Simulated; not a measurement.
# InSe monolayer under biaxial strain in the plane of the sheet, part 2 of 2

Aim: how do the optical modes of InSe monolayer shift and split under this strain?

DFT PBEsol, scalar-relativistic, plane waves, PAW; PAW set soft_1.

So far, highest optical mode at the zone centre (no LO-TO term) (cm⁻¹): step 4 (zone-centre response at rest) 226.

### 6. Modes of this member: biaxial strain of +5 % in the plane of the sheet (continued)

Without the LO-TO term. Patterns of degenerate modes are one choice out of their space. The modes at Γ (shares of kinetic energy by element, %):

```tsv
mode	frequency (cm⁻¹)	symmetry	In %	Se %
1	0.0	acoustic	59	41
2	0.0	acoustic	59	41
3	0.0	acoustic	59	41
4	36.0	E''	63	37
5	36.0	E''	63	37
6	100.2	A1'	25	75
7	157.0	E''	37	63
8	157.0	E''	37	63
9	161.4	E'	41	59
10	161.4	E'	41	59
11	174.8	A2''	41	59
12	206.8	A1'	75	25
```

The lowest optical mode is real, 36.0 cm⁻¹, and the highest lies at 206.8 cm⁻¹.

For the highest optical mode at the zone centre (no LO-TO term), step 4 gave 226 cm⁻¹; this run, with strain 5 %, gives 207 cm⁻¹ (-9 %).

### 7. A member of the series: biaxial strain of -3 % in the plane of the sheet

The cell takes a biaxial strain of -3 % in the plane of the sheet. The cell is held, and the atoms relax in it.

File input.yaml:

```yaml
crystal:
  lattice:
    - [3.8762034814, 0.0, 0.0]
    - [-1.9381017407, 3.3568906851, 0.0]
    - [0.0, 0.0, 34.09996]
  atoms:
    - { symbol: In, position: [0.3333333333, 0.6666666667, 0.3631748373] }
    - { symbol: In, position: [0.3333333333, 0.6666666667, 0.2819872098] }
    - { symbol: Se, position: [0.6666666667, 0.3333333333, 0.4021025816] }
    - { symbol: Se, position: [0.6666666667, 0.3333333333, 0.2430594655] }
  periodic: [true, true, false]
kpoints:
  mp_grid: { grid: [9, 9, 1] }
hamiltonian:
  xc: pbesol
  pseudopotentials: { kind: paw, paw: { folder: soft_1 }, xc_functional: pbe }
scf:
  occupations: { method: fixed }
output:
  forces: true
  stress: true
  eigenvalues: true
relax:
  adjacent_minimum: "off"
  f_tol: 0.001
  max_steps: 60
```

Command:

```console
$ dft run input.yaml --threads 4 --pin off --max-ram 16384MiB --backend cpu --events-out ev --progress --plain --runs-dir out
```

Elapsed: 33 s, on 4 threads of Arm Neoverse V1, shared host; peak memory 0.78 GiB; 2.1 min of CPU time.

Step by step:

```tsv
step	energy less that of the first step (eV)	largest force component (eV/Å)
1	0.0000	0.1766
2	0.0007	0.1970
3	-0.0038	0.0102
4	-0.0038	0.0102
5	-0.0038	0.0000
6	-0.0038	0.0000
```

Relaxation steps 2, 4 were tried and not accepted.

Forces are held to the 12 operations that the run works with; a distortion that breaks them can't arise in this run.

The atoms that moved most (Å):

```tsv
atom	dx	dy	dz	length
Se4	0.000	0.000	-0.021	0.021
Se3	0.000	0.000	0.021	0.021
```

Final coordinates:

```xyz
4
Lattice="3.8762 0.0000 0.0000 -1.9381 3.3569 0.0000 0.0000 0.0000 34.1000" Properties=species:S:1:pos:R:3
In    0.0000    2.2379   12.3830
In    0.0000    2.2379    9.6170
Se    1.9381    1.1190   13.7325
Se    1.9381    1.1190    8.2675
```

This step gave:

| Item | Value |
| --- | --- |
| gap on the k-mesh | 2.077 eV |
| area per atom | 3.253 Å² |

The largest force component left is 0.022 meV/Å.

### 8. Zone-centre modes of the member: biaxial strain of -3 % in the plane of the sheet

The zone-centre modes follow for biaxial strain of -3 % in the plane of the sheet.

input.yaml, the sections that differ from step 7:

```yaml
crystal:
  lattice:
    - [3.8762034814, 0.0, 0.0]
    - [-1.9381017407, 3.3568906851, 0.0]
    - [0.0, 0.0, 34.09996]
  atoms:
    - { symbol: In, position: [0.3333333333, 0.6666666667, 0.3631382323] }
    - { symbol: In, position: [0.3333333333, 0.6666666667, 0.2820238148] }
    - { symbol: Se, position: [0.6666666667, 0.3333333333, 0.4027134098] }
    - { symbol: Se, position: [0.6666666667, 0.3333333333, 0.2424486373] }
  periodic: [true, true, false]
output:
  eigenvalues: true
phonons:
  method: dfpt
# kpoints, hamiltonian, scf: as in step 7
# relax: removed
```

Wall time 2 min (4 threads); peak memory 1.8 GiB; 7.6 min of CPU time.

Numbers from this step:

```yaml
sum_rule_residual_before_enforcement: 4.79e-5 eV/Å²
highest_optical_mode_at_the_zone_centre_no_lo_to_term: 238.0 cm⁻¹
lowest_optical_zone_centre_mode: 36.13 cm⁻¹
```

Without the LO-TO term. Patterns of degenerate modes are one choice out of their space. Modes at Γ, with each element's share of the kinetic energy:

```tsv
mode	frequency (cm⁻¹)	symmetry	In %	Se %
1	0.0	acoustic	59	41
2	0.0	acoustic	59	41
3	0.0	acoustic	59	41
4	36.1	E''	61	39
5	36.1	E''	61	39
6	108.5	A1'	33	67
7	175.3	E''	39	61
8	175.3	E''	39	61
9	179.0	E'	41	59
10	179.0	E'	41	59
11	212.1	A2''	41	59
12	238.0	A1'	67	33
```

The lowest optical mode is real, 36.1 cm⁻¹, and the highest lies at 238.0 cm⁻¹.

For the highest optical mode at the zone centre (no LO-TO term), step 4 gave 226 cm⁻¹; this run, with strain -3 %, gives 238 cm⁻¹ (+5 %).

### 9. The series together

The members are set side by side, also those not shown above.

Energies are extrapolated to zero smearing, and E0 is that at rest; the cell is clamped and the atoms are relaxed. State of the crystal along the series:

```tsv
strain (%)	E - E0 (meV/atom)	gap on mesh (eV)
-3	14.54	2.077
-2	6.317	1.993
-1	1.54	1.821
0	0	1.648
1	1.484	1.476
2	5.79	1.299
3	12.73	1.13
4	22.11	0.9682
5	33.77	0.816
```

Optical modes are counted from below at rest and tracked from member to member by their patterns, and modes that stay within 0.3 cm⁻¹ of each other stand once; labels, where given, are those at rest; the cell is clamped and the atoms are relaxed. Optical modes along the series:

```tsv
strain (%)	optical mode 1 E'' (cm⁻¹)	optical mode 2 A1' (cm⁻¹)	optical mode 3 E'' (cm⁻¹)	optical mode 4 E' (cm⁻¹)	optical mode 5 A2'' (cm⁻¹)	optical mode 6 A1' (cm⁻¹)
-3	36.13	108.5	175.3	179	212.1	238
-2	36.2	107.6	173.6	177.4	207.8	234.1
-1	36.25	106.8	171.7	175.6	203.4	230.3
0	36.28	105.9	169.6	173.6	198.9	226.4
1	36.28	104.9	167.3	171.4	194.4	222.6
2	36.25	103.8	164.9	169.1	189.8	218.7
3	36.19	102.7	162.4	166.7	185.1	214.7
4	36.09	101.5	159.8	164.1	180.1	210.8
5	35.95	100.2	157	161.4	174.8	206.8
```

Value and slope at zero strain of a cubic (a lower polynomial where under five rows exist) through the rows within 2 % of rest. Slopes at rest:

```tsv
mode	frequency (cm⁻¹)	shift per percent of strain (cm⁻¹)
optical mode 1 E''	36.3	0.02
optical mode 2 A1'	105.9	-0.95
optical mode 3 E''	169.6	-2.17
optical mode 4 E'	173.6	-2.08
optical mode 5 A2''	199	-4.46
optical mode 6 A1'	226.4	-3.86
```

### 10. What came out

| Item | Value |
| --- | --- |
| members | 9 |
| highest optical mode at the zone centre (no LO-TO term), at rest | 226.4 cm⁻¹ |
| optical mode 3 E'', shift per percent | -2.17 cm⁻¹ |
| optical mode 4 E', shift per percent | -2.08 cm⁻¹ |
| optical mode 5 A2'', shift per percent | -4.46 cm⁻¹ |
| optical mode 6 A1', shift per percent | -3.86 cm⁻¹ |

The fastest shift in the table of slopes is -4.5 cm⁻¹ for each percent (optical mode 5 A2''). These are harmonic frequencies at zero temperature: anharmonic shifts, linewidths and thermal expansion are left out. The starting cell was built on a prototype and not taken from a measurement. The PAW files were made for PBE; the program adapts parts of them to the functional of the run, but their partial waves stay those of PBE, an approximation that was not tested in this session. Only the zone centre was solved, so an instability at another wavevector cannot show here. In a sheet the LO-TO splitting vanishes at the zone centre, so no such term is missing here.

[Logs are printed without paths, hosts, clocks, repeated set-up lines and the standing remarks that a program may print on its own settings, such as how far it seeks lower states.]

[Hosts, paths, dates, database ids (printed as entryN), source tags and the programs' standing remarks are cut or masked in the printed files.]
